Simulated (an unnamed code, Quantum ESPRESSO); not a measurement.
# Work function of Mo(110), 5 layers, part 3 of 6

Aim: the work function of each face of Mo(110), 5 layers, and how it moves with functional, pseudopotentials and boundary condition.

Quantum ESPRESSO 7.5; plane-wave DFT, PBE, GBRV ultrasoft pseudopotentials; cross-check by the unnamed code with PAW datasets.

So far. Step 5 (Macroscopic average): Where the running mean is not flat inside, average.x's window, rounded to the grid, doesn't match the spacings there. Step 6 (Density by pp.x): The density integrates to 70.000 electrons, as the 70 of the input ask.

## 7. Projections on atomic orbitals

Projections on atomic orbitals tell which layers and orbitals hold the states near the zero of energy.

Input file pdos.in:

```
&projwfc
  prefix = 'scf'
  outdir = './out'
  filpdos = 'pdos'
  Emin = -0.859
  Emax = 11.141
  DeltaE = 0.1
  ngauss = 0
  degauss = 0.01
/
```

Command:

```bash
$ OMP_NUM_THREADS=1 mpirun -n 4 projwfc.x -in pdos.in > pdos.out
```

The log of the run:

```text
[banner, memory and clock lines left out]
Program PROJWFC v.7.5 starts

          URL

     ./out/scf.save/

     IMPORTANT: XC functional enforced from input :
     Exchange-correlation= PBE
                           (   1   4   3   4   0   0   0)
     Any further DFT definition will be discarded
     Please, verify this is what you really want

     Check: negative core charge=   -0.000001

     negative rho (up, down):  3.700E-03 0.000E+00

     Gaussian broadening (read from input): ngauss,degauss=   0    0.010000

     Calling projwave ....
     one sub-group per band group will be used

     linear algebra parallelized on   4 procs

  Problem Sizes
  natomwfc =           65
  nx       =           33
  nbnd     =           42
  nkstot   =           31
  npwx     =         1324
  nkb      =           90

     Atomic states used for projection
     (read from pseudopotential files):

     state #   1: atom   1 (Mo ), wfc  1 (l=0 m= 1)
     state #   2: atom   1 (Mo ), wfc  2 (l=1 m= 1)
     state #   3: atom   1 (Mo ), wfc  2 (l=1 m= 2)
     state #   4: atom   1 (Mo ), wfc  2 (l=1 m= 3)
     state #   5: atom   1 (Mo ), wfc  3 (l=2 m= 1)
     state #   6: atom   1 (Mo ), wfc  3 (l=2 m= 2)
     state #   7: atom   1 (Mo ), wfc  3 (l=2 m= 3)
     state #   8: atom   1 (Mo ), wfc  3 (l=2 m= 4)
     state #   9: atom   1 (Mo ), wfc  3 (l=2 m= 5)
     state #  10: atom   1 (Mo ), wfc  4 (l=0 m= 1)
     state #  11: atom   1 (Mo ), wfc  5 (l=1 m= 1)
     state #  12: atom   1 (Mo ), wfc  5 (l=1 m= 2)
     state #  13: atom   1 (Mo ), wfc  5 (l=1 m= 3)
     state #  14: atom   2 (Mo ), wfc  1 (l=0 m= 1)
     state #  15: atom   2 (Mo ), wfc  2 (l=1 m= 1)
     state #  16: atom   2 (Mo ), wfc  2 (l=1 m= 2)
     state #  17: atom   2 (Mo ), wfc  2 (l=1 m= 3)
     state #  18: atom   2 (Mo ), wfc  3 (l=2 m= 1)
     state #  19: atom   2 (Mo ), wfc  3 (l=2 m= 2)
     state #  20: atom   2 (Mo ), wfc  3 (l=2 m= 3)
     state #  21: atom   2 (Mo ), wfc  3 (l=2 m= 4)
     state #  22: atom   2 (Mo ), wfc  3 (l=2 m= 5)
     state #  23: atom   2 (Mo ), wfc  4 (l=0 m= 1)
     state #  24: atom   2 (Mo ), wfc  5 (l=1 m= 1)
     state #  25: atom   2 (Mo ), wfc  5 (l=1 m= 2)
     state #  26: atom   2 (Mo ), wfc  5 (l=1 m= 3)
     state #  27: atom   3 (Mo ), wfc  1 (l=0 m= 1)
     state #  28: atom   3 (Mo ), wfc  2 (l=1 m= 1)
     state #  29: atom   3 (Mo ), wfc  2 (l=1 m= 2)
     state #  30: atom   3 (Mo ), wfc  2 (l=1 m= 3)
     state #  31: atom   3 (Mo ), wfc  3 (l=2 m= 1)
     state #  32: atom   3 (Mo ), wfc  3 (l=2 m= 2)
     state #  33: atom   3 (Mo ), wfc  3 (l=2 m= 3)
     state #  34: atom   3 (Mo ), wfc  3 (l=2 m= 4)
     state #  35: atom   3 (Mo ), wfc  3 (l=2 m= 5)
     state #  36: atom   3 (Mo ), wfc  4 (l=0 m= 1)
     state #  37: atom   3 (Mo ), wfc  5 (l=1 m= 1)
     state #  38: atom   3 (Mo ), wfc  5 (l=1 m= 2)
     state #  39: atom   3 (Mo ), wfc  5 (l=1 m= 3)
     state #  40: atom   4 (Mo ), wfc  1 (l=0 m= 1)
     state #  41: atom   4 (Mo ), wfc  2 (l=1 m= 1)
     state #  42: atom   4 (Mo ), wfc  2 (l=1 m= 2)
     state #  43: atom   4 (Mo ), wfc  2 (l=1 m= 3)
     state #  44: atom   4 (Mo ), wfc  3 (l=2 m= 1)
     state #  45: atom   4 (Mo ), wfc  3 (l=2 m= 2)
     state #  46: atom   4 (Mo ), wfc  3 (l=2 m= 3)
     state #  47: atom   4 (Mo ), wfc  3 (l=2 m= 4)
     state #  48: atom   4 (Mo ), wfc  3 (l=2 m= 5)
     state #  49: atom   4 (Mo ), wfc  4 (l=0 m= 1)
     state #  50: atom   4 (Mo ), wfc  5 (l=1 m= 1)
     state #  51: atom   4 (Mo ), wfc  5 (l=1 m= 2)
     state #  52: atom   4 (Mo ), wfc  5 (l=1 m= 3)
     state #  53: atom   5 (Mo ), wfc  1 (l=0 m= 1)
     state #  54: atom   5 (Mo ), wfc  2 (l=1 m= 1)
     state #  55: atom   5 (Mo ), wfc  2 (l=1 m= 2)
     state #  56: atom   5 (Mo ), wfc  2 (l=1 m= 3)
     state #  57: atom   5 (Mo ), wfc  3 (l=2 m= 1)
     state #  58: atom   5 (Mo ), wfc  3 (l=2 m= 2)
     state #  59: atom   5 (Mo ), wfc  3 (l=2 m= 3)
     state #  60: atom   5 (Mo ), wfc  3 (l=2 m= 4)
     state #  61: atom   5 (Mo ), wfc  3 (l=2 m= 5)
     state #  62: atom   5 (Mo ), wfc  4 (l=0 m= 1)
     state #  63: atom   5 (Mo ), wfc  5 (l=1 m= 1)
     state #  64: atom   5 (Mo ), wfc  5 (l=1 m= 2)
     state #  65: atom   5 (Mo ), wfc  5 (l=1 m= 3)

[... projections of each state ...]
Lowdin Charges:

     Atom #   1: total charge =  13.9745, s =  2.3002,
     Atom #   1: total charge =  13.9745, p =  6.7845, pz=  2.2026, px=  2.2873, py=  2.2946,
     Atom #   1: total charge =  13.9745, d =  4.8899, dz2=  0.9196, dxz=  0.8607, dyz=  1.0863, dx2-y2=  0.8893, dxy=  1.1339,
     Atom #   2: total charge =  13.9918, s =  2.2305,
     Atom #   2: total charge =  13.9918, p =  6.9298, pz=  2.3159, px=  2.3004, py=  2.3136,
     Atom #   2: total charge =  13.9918, d =  4.8314, dz2=  1.0151, dxz=  0.8039, dyz=  1.0893, dx2-y2=  0.8556, dxy=  1.0675,
     Atom #   3: total charge =  13.9918, s =  2.2308,
     Atom #   3: total charge =  13.9918, p =  6.9155, pz=  2.3033, px=  2.3053, py=  2.3069,
     Atom #   3: total charge =  13.9918, d =  4.8455, dz2=  1.0272, dxz=  0.7902, dyz=  1.0929, dx2-y2=  0.8696, dxy=  1.0657,
     Atom #   4: total charge =  13.9918, s =  2.2305,
     Atom #   4: total charge =  13.9918, p =  6.9298, pz=  2.3159, px=  2.3004, py=  2.3136,
     Atom #   4: total charge =  13.9918, d =  4.8314, dz2=  1.0151, dxz=  0.8039, dyz=  1.0893, dx2-y2=  0.8556, dxy=  1.0675,
     Atom #   5: total charge =  13.9745, s =  2.3002,
     Atom #   5: total charge =  13.9745, p =  6.7845, pz=  2.2026, px=  2.2873, py=  2.2946,
     Atom #   5: total charge =  13.9745, d =  4.8899, dz2=  0.9196, dxz=  0.8607, dyz=  1.0863, dx2-y2=  0.8893, dxy=  1.1339,
     Spilling Parameter:   0.0011
```

Read from the output:

| Property | Result |
| --- | --- |
| spilling of the projection | 0.0011 |

Projected DOS an atom over height of the atomic layer and energy from the Fermi level. Columns are the atomic layers from the bottom up.

Values in states/eV, 22 rows by 5 columns, each cell a mean:
```
1.26 1.29 1.30 1.29 1.26
1.24 0.86 0.91 0.86 1.24
1.44 0.74 0.89 0.74 1.44
1.16 0.43 0.44 0.43 1.16
1.22 0.45 0.56 0.45 1.22
1.36 0.66 0.85 0.66 1.36
1.86 1.31 1.55 1.31 1.86
1.04 0.99 1.24 0.99 1.04
1.31 1.17 1.30 1.17 1.31
1.52 1.74 1.50 1.74 1.52
0.99 1.58 1.58 1.58 0.99
1.04 1.22 1.00 1.22 1.04
1.28 1.72 1.14 1.72 1.28
0.61 1.33 1.21 1.33 0.61
0.39 1.03 1.22 1.03 0.39
0.10 0.25 0.27 0.25 0.10
0.08 0.16 0.16 0.16 0.08
0.02 0.05 0.06 0.05 0.02
0.03 0.07 0.09 0.07 0.03
0.01 0.01 0.02 0.01 0.01
0.00 0.00 0.00 0.00 0.00
0.00 0.00 0.00 0.00 0.00
```
Columns: height of the atomic layer (Å) from 8.06 to 16.9; rows upwards: energy from the Fermi level (eV) from -8.00 to 1.10.

The atomic orbitals miss 0.1 % of the occupied states; for empty states the projections can miss much more.

## 8. Ground state: open boundaries by the effective screening medium

The effective screening medium with bc1 puts vacuum on both sides and removes the images along the normal. The slab must sit about z = 0, symmetry is kept, and the .esm1 file holds the planar potential.

Input file esm.in:

```
&control
  prefix = 'esm'
  outdir = './out'
  pseudo_dir = './pseudo'
  calculation = 'scf'
  tprnfor = .true.
/
&system
  ibrav = 0
  nat = 5
  ntyp = 1
  ecutwfc = 40
  ecutrho = 200
  occupations = 'smearing'
  smearing = 'mv'
  degauss = 0.02
  assume_isolated = 'esm'
  esm_bc = 'bc1'
/
&electrons
  conv_thr = 1e-07
  mixing_beta = 0.4
  electron_maxstep = 120
  mixing_mode = 'local-TF'
/
ATOMIC_SPECIES
  Mo  95.9500  mo_pbe_v1.uspp.F.UPF
CELL_PARAMETERS angstrom
  2.22738636073762 -1.57500000000000 0.00000000000000
  2.22738636073762 1.57500000000000 0.00000000000000
  0.00000000000000 0.00000000000000 24.90954544295050
ATOMIC_POSITIONS crystal
  Mo  0.000000000000 0.000000000000 -0.176599091900
  Mo  0.500000000000 0.500000000000 -0.090678111900
  Mo  0.000000000000 0.000000000000 0.000000000000
  Mo  0.500000000000 0.500000000000 0.090678111900
  Mo  0.000000000000 0.000000000000 0.176599091900
K_POINTS automatic
  10 10 1 0 0 0
```

Command:

```bash
$ OMP_NUM_THREADS=1 mpirun -n 4 pw.x -nk 4 -in esm.in > esm.out
```

The log of the run:

```text
[banner, memory and clock lines left out]
Program PWSCF v.7.5 starts
[citation notice left out]

[...]
Message from routine setup:
[...]
bravais-lattice index     =            0
     lattice parameter (alat)  =       5.1551  a.u.
     unit-cell volume          =    1179.4201 (a.u.)^3
     number of atoms/cell      =            5
     number of atomic types    =            1
     number of electrons       =        70.00
     number of Kohn-Sham states=           42
     kinetic-energy cutoff     =      40.0000  Ry
     charge density cutoff     =     200.0000  Ry
     scf convergence threshold =      1.0E-07
     mixing beta               =       0.4000
     number of iterations used =            8  local-TF  mixing
     Exchange-correlation= SLA  PW   PBE  PBE
                           (   1   4   3   4   0   0   0)

     Effective Screening Medium Method
     Boundary Conditions: Vacuum-Slab-Vacuum
     total charge in unit cell        =   0.0000
     grid points for fit at edges     =        4

[...]
PseudoPot. # 1 for Mo read from file:
     ./pseudo/mo_pbe_v1.uspp.F.UPF
     Pseudo is Ultrasoft + core correction, Zval = 14.0
     Generated by new atomic code, or converted to UPF format
     Using radial grid of  889 points,  6 beta functions with:
                l(1) =   0
                l(2) =   0
                l(3) =   1
                l(4) =   1
                l(5) =   2
                l(6) =   2
     Q(r) pseudized with  6 coefficients,  rinner =    1.000   1.000   1.000
                                                       1.000   1.000

     atomic species   valence    mass     pseudopotential
     Mo               14.00    95.95000     Mo( 1.00)

      8 Sym. Ops., with inversion, found

[...]
number of k points=    31  Marzari-Vanderbilt smearing, width (Ry)=  0.0200
[...]
Dense  grid:    56473 G-vectors     FFT dimensions: (  24,  24, 216)

     Smooth grid:    40267 G-vectors     FFT dimensions: (  24,  24, 192)

     Check: negative core charge=   -0.000001

     Initial potential from superposition of free atoms

     starting charge      69.9947, renormalised to      70.0000

     negative rho (up, down):  3.565E-03 0.000E+00
     Starting wfcs are   65 randomized atomic wfcs

     Self-consistent Calculation

     iteration #  1     ecut=    40.00 Ry     beta= 0.40
     Davidson diagonalization with overlap
     ethr =  1.00E-02,  avg # of iterations =  1.1

     negative rho (up, down):  1.430E-03 0.000E+00

     total energy              =    -696.42312688 Ry
     estimated scf accuracy    <       1.80867058 Ry

     iteration #  2     ecut=    40.00 Ry     beta= 0.40
[...]
negative rho (up, down):  2.664E-04 0.000E+00

[...]
total energy              =    -696.43082138 Ry
     estimated scf accuracy    <       0.77160954 Ry

     iteration #  3     ecut=    40.00 Ry     beta= 0.40
[...]
negative rho (up, down):  5.150E-05 0.000E+00

[...]
total energy              =    -696.41751617 Ry
     estimated scf accuracy    <       0.21532448 Ry

     iteration #  4     ecut=    40.00 Ry     beta= 0.40
[...]
c_bands:  2 eigenvalues not converged
     c_bands:  1 eigenvalues not converged
     c_bands:  1 eigenvalues not converged
[...]
negative rho (up, down):  3.120E-05 0.000E+00

[...]
total energy              =    -696.50508658 Ry
     estimated scf accuracy    <       0.10370230 Ry

     iteration #  5     ecut=    40.00 Ry     beta= 0.40
[...]
negative rho (up, down):  1.874E-05 0.000E+00

[...]
total energy              =    -696.51812693 Ry
     estimated scf accuracy    <       0.03015469 Ry

     iteration #  6     ecut=    40.00 Ry     beta= 0.40
[...]
c_bands:  1 eigenvalues not converged
[...]
negative rho (up, down):  5.973E-05 0.000E+00

[...]
total energy              =    -696.52573794 Ry
     estimated scf accuracy    <       0.05160551 Ry

[...]
iteration # 26     ecut=    40.00 Ry     beta= 0.40
[...]
negative rho (up, down):  3.712E-03 0.000E+00

[...]
total energy              =    -696.51248858 Ry
     estimated scf accuracy    <       0.00000036 Ry

     iteration # 27     ecut=    40.00 Ry     beta= 0.40
[...]
negative rho (up, down):  3.707E-03 0.000E+00

[...]
total energy              =    -696.51251125 Ry
     estimated scf accuracy    <       0.00000028 Ry

     iteration # 28     ecut=    40.00 Ry     beta= 0.40
[...]
negative rho (up, down):  3.706E-03 0.000E+00

[...]
total energy              =    -696.51251198 Ry
     estimated scf accuracy    <       0.00000023 Ry

     iteration # 29     ecut=    40.00 Ry     beta= 0.40
[...]
negative rho (up, down):  3.700E-03 0.000E+00

[...]
End of self-consistent calculation

          k = 0.0000 0.0000 0.0000 (  4987 PWs)   bands (ev):

   -65.9141 -65.8595 -65.7441 -65.5457 -65.5429 -40.4833 -40.2569 -39.8125
   -39.6017 -39.5163 -39.3996 -39.3223 -39.2430 -39.2424 -39.2241 -39.2097
   -39.0669 -39.0576 -38.9462 -38.9461 -11.4972 -10.6054  -9.8322  -9.5739
    -9.5120  -7.9107  -7.5970  -6.9355  -6.2966  -6.1959  -6.0452  -5.9005
    -5.8480  -5.6734  -5.4982  -4.9051  -4.1128  -3.4888  -3.3219  -3.2916
    -3.2005  -3.1518

          k = 0.0612 0.0866 0.0000 (  5010 PWs)   bands (ev):

   -65.8967 -65.8446 -65.7338 -65.5356 -65.5333 -40.4477 -40.2450 -39.8625
   -39.6498 -39.5131 -39.5020 -39.2974 -39.2947 -39.2841 -39.2637 -39.2472
   -39.1184 -39.0996 -38.9863 -38.9861 -11.1822 -10.3085  -9.5339  -9.2716
    -9.2014  -7.8257  -7.5370  -6.8971  -6.5250  -6.2991  -6.1696  -6.0928
    -5.9845  -5.6590  -5.2905  -4.7935  -4.4008  -4.1702  -3.6107  -3.5513
    -3.2689  -3.2330

[...]
the Fermi energy is    -4.5574 ev

!    total energy              =    -696.51250984 Ry
     estimated scf accuracy    <       0.00000010 Ry
     smearing contrib. (-TS)   =      -0.00133178 Ry
     internal energy E=F+TS    =    -696.51117806 Ry

     The total energy is F=E-TS. E is the sum of the following terms:
     one-electron contribution =   16819.08452269 Ry
     hartree contribution      =   -8432.37764679 Ry
     xc contribution           =     -96.61978778 Ry
     ewald contribution        =   -8986.59826618 Ry

     convergence has been achieved in  29 iterations

     negative rho (up, down):  3.700E-03 0.000E+00

     Forces acting on atoms (cartesian axes, Ry/au):

     atom    1 type  1   force =     0.00000000    0.00000000    0.00086023
     atom    2 type  1   force =     0.00000000    0.00000000    0.00064548
     atom    3 type  1   force =     0.00000000    0.00000000    0.00000000
     atom    4 type  1   force =     0.00000000    0.00000000   -0.00064548
     atom    5 type  1   force =     0.00000000    0.00000000   -0.00086023

     Total force =     0.001521     Total SCF correction =     0.002942
     SCF correction compared to forces is large: reduce conv_thr to get better values

[...]
```

Read from the output:

```
free energy                                                    : -9476.5355 eV
Fermi energy                                                   : -4.557 eV
vacuum line at the lower end of the cell, over the Fermi level : 4.557 eV
vacuum line at the upper end of the cell, over the Fermi level : 4.557 eV
```

The potential energy, planar mean oscillates, so the rows of the table below give means over windows of 2.19 Å about each position, cut where the curve ends. Its maxima inside the range that stand out by 2 % of the span (Å: eV): -3.3: -3.01, -1.1: -2.03, 1.1: -2.03, 3.3: -3.01. Its minima: -4.4: -34.3, -2.3: -34.5, 0.0: -34.7, 2.3: -34.5, 4.4: -34.3.

Electrostatic potential energy of an electron; zero at the Fermi level. Potential energy, planar mean against z; means over each step:

z (Å), potential energy, planar mean (eV) and a bar from the least value:
```
   -11.35        4.6 ##############################
    -9.16        4.6 ##############################
    -6.97        4.2 #############################
    -4.79      -15.1 ##
    -2.60      -16.8 
    -0.41      -16.3 #
     1.78      -16.3 #
     3.97      -16.6 
     6.16        2.1 ##########################
     8.35        4.5 ##############################
    10.54        4.6 ##############################
```

The vacuum levels are read from the outermost 0.7 Å of the cell on either side.

The run needed 29 iterations to bring the estimated error under 1e-07 Ry; the largest force on any atom, held or free, is 0.02 eV/Å.

The upper level is 4.557 eV against 4.558 eV from the periodic run.

(Part 3 of 6 ends here.)

[Logs are printed without paths, hosts, clocks, repeated set-up lines and the standing remarks that a program may print on its own settings, such as how far it seeks lower states.]

[Hosts, paths, dates, database ids (printed as entryN), source tags and the programs' standing remarks are cut or masked in the printed files.]

[Maps of the electrostatic potential energy from the unnamed code leave out the sawtooth potential of an applied field or a dipole correction, so their vacuum need not be flat; planar profiles and work functions include it.]
